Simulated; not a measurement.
# Quasiparticle gap of SnSe2/SnSe2 (1T multilayer), part 2 of 2

Wanted: the gap of SnSe2/SnSe2 (1T multilayer) with a many-body correction, and the time that it takes.

HSE06, then G0W0 on it, plane waves, PAW. Known limits of the many-body steps: finite bands, screening cutoff and k mesh; no spin-orbit coupling in G0W0.

So far. Step 2 (The starting point: HSE06): Over mesh and listed points the gap is 1.290 eV, from k = (0.150, 0.000, 0.000) to k = (0.500, 0.000, 0.000). The least direct gap found is 1.590 eV, at k = (0.500, 0.000, 0.000). On the 6×6×1 mesh alone the same run gives 1.293 eV, so that mesh misses an edge of HSE06: 1.293 − 1.290 = +0.003 eV. The program's warnings for this run: xc potential rough in thin density.

In doubt: masses and optical values from hybrid runs of this build are listed as unsure (step 3), which bears on the screening that GW takes from such a start.

## Step 3: One-shot GW

G0W0 replaces the xc potential by a self-energy built once from the orbitals of the start. Levels are corrected in the window of bands that the input names, at points of the mesh.

This step: G0W0 on HSE06, plane waves, PAW; PAW set soft_1.

File input.yaml:

```yaml
crystal:
  lattice:
    - [3.8393244952, 0.0, 0.0]
    - [-1.9196622476, 3.3249525462, 0.0]
    - [0.0, 0.0, 41.5]
  atoms:
    - { symbol: Sn, position: [0.0, 0.0, 0.4280748414] }
    - { symbol: Se, position: [0.3333333333, 0.6666666667, 0.4664791567] }
    - { symbol: Se, position: [0.6666666667, 0.3333333333, 0.3896829254] }
    - { symbol: Sn, position: [0.0, 0.0, 0.5719251586] }
    - { symbol: Se, position: [0.3333333333, 0.6666666667, 0.6103170746] }
    - { symbol: Se, position: [0.6666666667, 0.3333333333, 0.5335208433] }
  periodic: [true, true, false]
kpoints:
  mp_grid: { grid: [6, 6, 1] }
hamiltonian:
  xc: hse06
  pseudopotentials: { kind: paw, paw: { folder: soft_1 } }
scf:
  occupations: { method: fixed }
gw:
  n_empty_bands: 327
  ecut_chi: 42
  qp_bands: [v2, c2]
  qp_kpoints: band_edges
  screening: { model: contour_deformation }
```

Launch:

```console
$ dft run input.yaml --threads 3 --pin off --max-ram 92160MiB --backend cuda --events-out ev --progress --plain --runs-dir out --devices 1 --max-vram 13GiB
```

Numbers of over 12 decimals in the logs are rounded to 6 here.

What it wrote:

```text
GPUs: using 1 of 1 available (devices: 1).
[...]
GPU FFT provider: cuFFT
GPU libraries: cuBLAS 13.8.2, cuFFT 12.4.0, cuSOLVER 12.3.4
Crystal: 6 atoms, lattice volume = 529.771 Å³
Basis set: ecut = 420 eV, 10339 PW (Γ)
Bands: 56, of which v1, the nominal top of the filled ones, is band 46 counted from 1 (45 counted from 0)
Symmetry: 12 space group operations
[...]
k-points: 7 of 36
[...]
GPU buffer pool allocated for 209952 grid points (all kernels)
[...]
SCF iter   8: F=-33926.888434 eV  HF=-33926.888437 eV  |F-HF|=3.34e-6  |Δ(HF+E_count)|=   2.63e-6  Δρ=4.83e-5  dr2=8.95e-6  ethr=3.63e-7  ⟨swp⟩=3.3  Hψ=919  notcnv=0
SCF 1 stopped early in 8 iterations: F = -33926.888434 eV  dr2 = 8.95e-6
[...]
GPU FFT provider: cuFFT
GPU libraries: cuBLAS 13.8.2, cuFFT 12.4.0, cuSOLVER 12.3.4
[...]
GPU buffer pool allocated for 209952 grid points (all kernels)
[...]
Frozen-core exchange: fock
SCF iter   1: F=—  HF=-33941.108818 eV  |F-HF|=—  |Δ(HF+E_count)|=         —  Δρ=2.80e-3  dr2=4.53e-2  ethr=9.73e-8  ⟨swp⟩=15.9  Hψ=2512  notcnv=0
[...]
SCF iter   6: F=-33941.105641 eV  HF=-33941.105651 eV  |F-HF|=1.02e-5  |Δ(HF+E_count)|=   4.08e-4  Δρ=5.85e-5  dr2=1.82e-5  ethr=1.12e-8  ⟨swp⟩=5.3  Hψ=1563  notcnv=0
SCF 2 stopped early in 6 iterations: F = -33941.105641 eV  dr2 = 1.82e-5
hybrid outer 1: dexx = +2.785e-2 eV, tail = 3.32e-4 eV
GPU FFT provider: cuFFT
GPU libraries: cuBLAS 13.8.2, cuFFT 12.4.0, cuSOLVER 12.3.4
GPU buffer pool allocated for 209952 grid points (all kernels)
[...]
Frozen-core exchange: fock
SCF iter   1: F=—  HF=-33941.105763 eV  |F-HF|=—  |Δ(HF+E_count)|=         —  Δρ=2.75e-5  dr2=2.98e-6  ethr=1.81e-6  ⟨swp⟩=2.7  Hψ=874  notcnv=0
[...]
SCF iter   5: F=-33941.105770 eV  HF=-33941.105770 eV  |F-HF|=4.24e-8  |Δ(HF+E_count)|=   1.04e-7  Δρ=2.27e-6  dr2=2.50e-8  ethr=5.71e-11  ⟨swp⟩=4.3  Hψ=1271  notcnv=0
SCF 3 converged in 5 iterations: F = -33941.105770 eV  dr2 = 2.50e-8
[...]
NSCF: frozen V_eff on 7 k-points
Exchange-term sweep: 0 of 7 (spin, k) points
Exchange-term sweep: 1 of 7 (spin, k) points
Exchange-term sweep: 2 of 7 (spin, k) points
Exchange-term sweep: 3 of 7 (spin, k) points
Exchange-term sweep: 4 of 7 (spin, k) points
Exchange-term sweep: 5 of 7 (spin, k) points
Exchange-term sweep: 6 of 7 (spin, k) points
Exchange-term sweep: 7 of 7 (spin, k) points
G₀W₀ screening: q 1/7
[... further progress lines ...]
[...]
Free energy (F): -33941.105770 eV
Frozen-core exchange: fock
[...]
Internal energy: -33941.105770 eV  (E = F + TS)
E sigma→0 (E₀):  -33941.105770 eV
Fermi energy:    -6.477675 eV
[...]
--- Band table (eV; the first three rows and the last of 7) ---
  k-point 0: bands = [... 42 lower, -6.7217, -6.7217, -6.5876, -6.5876, -4.5032, -3.5914, -2.6621, -2.5557]
  k-point 1: bands = [... 42 lower, -7.7448, -6.7807, -6.6984, -6.4777, -3.7503, -3.4140, -1.9223, -1.5329]
  k-point 2: bands = [... 42 lower, -7.6376, -7.0421, -6.9732, -6.6546, -4.7462, -4.3299, -1.6126, -1.3797]
  k-point 6: bands = [... 42 lower, -7.9449, -7.9449, -7.0714, -7.0714, -4.4573, -3.6192, -0.7909, -0.7909]
  the weakly bound empty levels are not read free of the cell's end (exact_exchange)
  guard bands above this table: 6 of the run's 56 bands. The solve was not asked for them (output.publish_guard_bands: true or output.eigenvalues: true publishes all)
--- G₀W₀: contour deformation, 6 samples at zero and on the imaginary axis and 2 off it, 36 q-points, 327 empty bands' worth ---
  eigenvalues of the whole cell's RPA ε∞ on this k-mesh (on a slab, of 1 + 4πα/V) = 1.2447, 3.4519, 3.4519; static W/v taken at q = 0 is 0.453242
  gw.qp_kpoints: band_edges: 6 of 7 stored k-points solved, in 1 pass; an edge of the gap read off the rows below is read off those points alone
    valence top: of the k-points left out ik 5 came nearest to being solved in a further pass, in band 46 (counted from 1, as in the quasiparticle table): it holds the edge there only if its correction is more favourable than any solved in that band by at least 0.505 eV; those differ by 0.048 eV
    conduction bottom: of the k-points left out ik 5 came nearest to being solved in a further pass, in band 47 (counted from 1, as in the quasiparticle table): it holds the edge there only if its correction is more favourable than any solved in that band by at least 0.884 eV; those differ by 0.105 eV
    ik  band        ε_KS         Σx   Σc(E_QP)       V_xc       Z   E_QP_lin       E_QP  E_QP is
     0    45     -6.5876   -17.4734     1.7351   -15.9490  0.7616    -6.3778    -6.3770  root
     0    46     -6.5876   -17.4734     1.7351   -15.9490  0.7616    -6.3778    -6.3770  root
     0    47     -4.5032   -11.3765    -2.5423   -14.5678  0.7946    -3.8473    -3.8542  root
     0    48     -3.5914   -11.4042    -2.7490   -14.8614  0.7838    -2.8719    -2.8832  root
     1    45     -6.6984   -17.3830     1.8169   -15.7640  0.7578    -6.5014    -6.5006  root
     1    46     -6.4777   -17.4943     1.7419   -15.9669  0.7628    -6.2640    -6.2631  root
     1    47     -3.7503   -11.3705    -2.7589   -14.8360  0.7763    -3.0318    -3.0438  root
     1    48     -3.4140   -11.6698    -2.8590   -15.2628  0.7699    -2.6656    -2.6801  root
     2    45     -6.9732   -17.2445     1.8987   -15.5187  0.7528    -6.8011    -6.8004  root
     2    46     -6.6546   -17.4134     1.7937   -15.8158  0.7599    -6.4592    -6.4584  root
     2    47     -4.7462   -10.7825    -2.5457   -13.9696  0.7833    -4.0977    -4.1049  root
     2    48     -4.3299   -10.4443    -2.7640   -13.8483  0.7808    -3.6814    -3.6900  root
     3    45     -7.1236   -17.2033     1.9440   -15.4239  0.7497    -6.9597    -6.9590  root
     3    46     -6.7745   -17.3803     1.8256   -15.7434  0.7580    -6.5866    -6.5858  root
     3    47     -5.1846   -10.5566    -2.4801   -13.6493  0.7852    -4.5660    -4.5720  root
     3    48     -4.8646   -10.8128    -2.4815   -13.9265  0.7837    -4.2256    -4.2324  root
     4    45     -7.1802   -16.9647     2.0206   -15.0921  0.7521    -7.0328    -7.0323  root
     4    46     -6.6126   -17.3327     1.8458   -15.6852  0.7606    -6.4151    -6.4143  root
     4    47     -3.6828   -11.3646    -2.8391   -14.9208  0.7684    -2.9521    -2.9657  root
     4    48     -3.6650   -11.6958    -2.7696   -15.1997  0.7684    -2.9162    -2.9308  root
     6    45     -7.0714   -17.0827     1.9648   -15.2841  0.7529    -6.9058    -6.9051  root
     6    46     -7.0714   -17.0827     1.9648   -15.2841  0.7529    -6.9058    -6.9051  root
     6    47     -4.4573   -10.5079    -2.6365   -13.7781  0.7795    -3.8160    -3.8236  root
     6    48     -3.6192   -11.1592    -2.9394   -14.8047  0.7629    -2.8974    -2.9132  root
```

It took 90 s on 1 × NVIDIA H100 80GB HBM3 (shared by 6 runs) with 3 threads of AMD EPYC 7R13 (Zen 3), shared host; peak memory 2.6 GiB; 2 min of CPU time.

This step gave:

| Item | Value |
| --- | --- |
| bands summed | 373 |
| plane waves in the screening matrix | 307 |
| q-points in the mesh | 36 |
| G0W0 gap over the corrected points | 1.691 eV |
| k of the valence top | 0, 0.1667, 0 |
| k of the conduction bottom | 0, -0.5, 0 |
| starting gap on the mesh | 1.293 eV |
| Z at the valence top | 0.7628 |
| Z at the conduction bottom | 0.7852 |
| least direct G0W0 gap over the corrected points | 2.014 eV |

Over 6 of 7 irreducible mesh points the G0W0 gap is 1.691 eV, from k = (0.000, 0.167, 0.000) to k = (0.000, -0.500, 0.000). The HSE06 gap of this run on the mesh is 1.293 eV. The two states that bound the G0W0 gap lie that far apart at the start, so the correction of the gap is 1.691 − 1.293 = +0.398 eV.

Labels follow the order of the start: v1 is the top filled band, c1 the lowest empty one; levels that stay degenerate share a row, the window can cut a multiplet, doubted levels are not marked in this list, bands outside the window were not corrected, and the list may be a part of the corrected levels. The levels before and after the correction (eV, zero at the valence-band top of each column):

|  | conduction bottom | valence top |
| --- | --- | --- |
| HSE06 | 1.29 | 0.00 |
| G0W0 | 1.69 | 0.00 |

```
                level  occupation  energy (eV)
HSE06  (0 0.167 0) v2           2       -0.221
HSE06  (0 0.167 0) v1           2        0.000
HSE06  (0 0.167 0) c1           0        2.727
HSE06  (0 0.167 0) c2           0        3.064
HSE06   (0 -0.5 0) v2           2       -0.646
HSE06   (0 -0.5 0) v1           2       -0.297
HSE06   (0 -0.5 0) c1           0        1.293
HSE06   (0 -0.5 0) c2           0        1.613
 G0W0  (0 0.167 0) v2           2       -0.237
 G0W0  (0 0.167 0) v1           2        0.000
 G0W0  (0 0.167 0) c1           0        3.219
 G0W0  (0 0.167 0) c2           0        3.583
 G0W0   (0 -0.5 0) v2           2       -0.696
 G0W0   (0 -0.5 0) v1           2       -0.323
 G0W0   (0 -0.5 0) c1           0        1.691
 G0W0   (0 -0.5 0) c2           0        2.031
```

The parts of the quasiparticle energy for the two states that bound the G0W0 gap, in eV on the run's own scale (QP = start + Σx + Σc − Vxc, with Σc at the quasiparticle energy):

```
             edge                       k  band   start       Σx      Σc      Vxc      Z      QP
      valence top   (0.000, 0.167, 0.000)    46  −6.478  −17.494   1.742  −15.967  0.763  −6.263
conduction bottom  (0.000, -0.500, 0.000)    47  −5.185  −10.557  −2.480  −13.649  0.785  −4.572
```

For a hybrid start, Vxc holds its share of exact exchange.

## Step 4: The runs together

Each gap is the least one over the points named; times are wall times on shared hosts, not benchmarks. A G0W0 time includes the run's own self-consistent start. Runs with listed points see these and the mesh alone, so an edge that moves elsewhere is missed. Symmetry makes (0.500, 0.000, 0.000) and (0.000, -0.500, 0.000) one point.

```csv
level,mesh,"files, cutoff","bands summed, screening",points,gap (eV),valence top,conduction bottom,least direct gap (eV),time
HSE06,6×6×1,"soft_1 PAW, 420 eV",-,mesh and listed points,1.290,"(0.150, 0.000, 0.000)","(0.500, 0.000, 0.000)",1.590,47 s
G0W0@HSE06,6×6×1,"soft_1 PAW, 420 eV","373, 42 eV",6 of 7 irreducible mesh points,1.691,"(0.000, 0.167, 0.000)","(0.000, -0.500, 0.000)",2.014,90 s
```

## Step 5: Results

* HSE06 gap over mesh and listed points: 1.290 eV, from k = (0.150, 0.000, 0.000) to k = (0.500, 0.000, 0.000)
* G0W0@HSE06 gap over 6 of 7 irreducible mesh points: 1.691 eV, from k = (0.000, 0.167, 0.000) to k = (0.000, -0.500, 0.000)
* GW settings: 6×6×1 mesh, 327 empty bands, screening to 42 eV, PAW set soft_1 files
* known limits: finite bands, screening cutoff and k mesh; no spin-orbit coupling in G0W0

**Reading.** Over 6 of 7 irreducible mesh points the G0W0 gap is 1.691 eV, from k = (0.000, 0.167, 0.000) to k = (0.000, -0.500, 0.000). The HSE06 gap of this run on the mesh is 1.293 eV. The two states that bound the G0W0 gap lie that far apart at the start, so the correction of the gap is 1.691 − 1.293 = +0.398 eV. The valence state moves by −6.263 − (−6.478) = +0.215 eV and the conduction state by −4.572 − (−5.185) = +0.613 eV, on the run's own scale; how far single levels stand from their limit in bands is not shown. Over mesh and listed points, HSE06 puts the valence top at k = (0.150, 0.000, 0.000), where no G0W0 correction was computed. The G0W0 gap over the whole zone is therefore not known from this run; at its settings it can only be equal to or under the 1.691 eV found, and no correction is carried over from another point. For the start itself the gap is 1.290 eV over mesh and listed points and 1.293 eV on the mesh of the G0W0 run. No second run with other bands and screening cutoff is shown, so the distance to the basis limit is not known. On another start, G0W0@PBE runs of this series (6×6×1 mesh, soft_1 PAW; not shown as steps) give 1.292 eV with 327 bands and 38 eV and 1.318 eV with 750 bands and 70 eV. G0W0 on other starts in this series, not shown as steps and not all at these settings: 1.292 eV on PBE (6×6×1, soft_1 PAW, 327 bands, 38 eV). Two runs of this series at another level, not shown as steps, test spin-orbit coupling. PBE+SOC against PBE: 0.647 − 0.664 = −0.017 eV, with the same mesh, set of files (read in its fully relativistic form for the spin-orbit run) and cutoff, and both edges at the same k points. The spin-orbit run sees mesh and listed points alone, so its gap is an upper bound: the coupling can move an edge off these points, and the change over the zone, its sign included where it is small, is not known. What spin-orbit coupling does to the G0W0 levels was not computed, so no sum with the G0W0 gap is formed. The G0W0 runs are scalar-relativistic. No pair of G0W0 runs that differ in the mesh alone is shown (6×6×1 is a supercell whose nearest images lie 23 Å apart), so the error from the mesh is not known here. G0W0 is shown with one set of atomic data (soft_1 PAW), so the error from the files is not known here.

[Paths, hosts, dates, memory and timing lines, banners, echoed tables and standing remarks are left out of the program output.]

[Logs are printed without paths, hosts, clocks, repeated set-up lines and the standing remarks that a program may print on its own settings, such as how far it seeks lower states.]

[Runs of the session that timed out or met a known fault of the program may be left out.]

[Cells called generated may have been cut or substituted from an entry of the Crystallography Open Database or the Materials Project.]

[Hosts, paths, dates, database ids (printed as entryN), source tags and the programs' standing remarks are cut or masked in the printed files.]
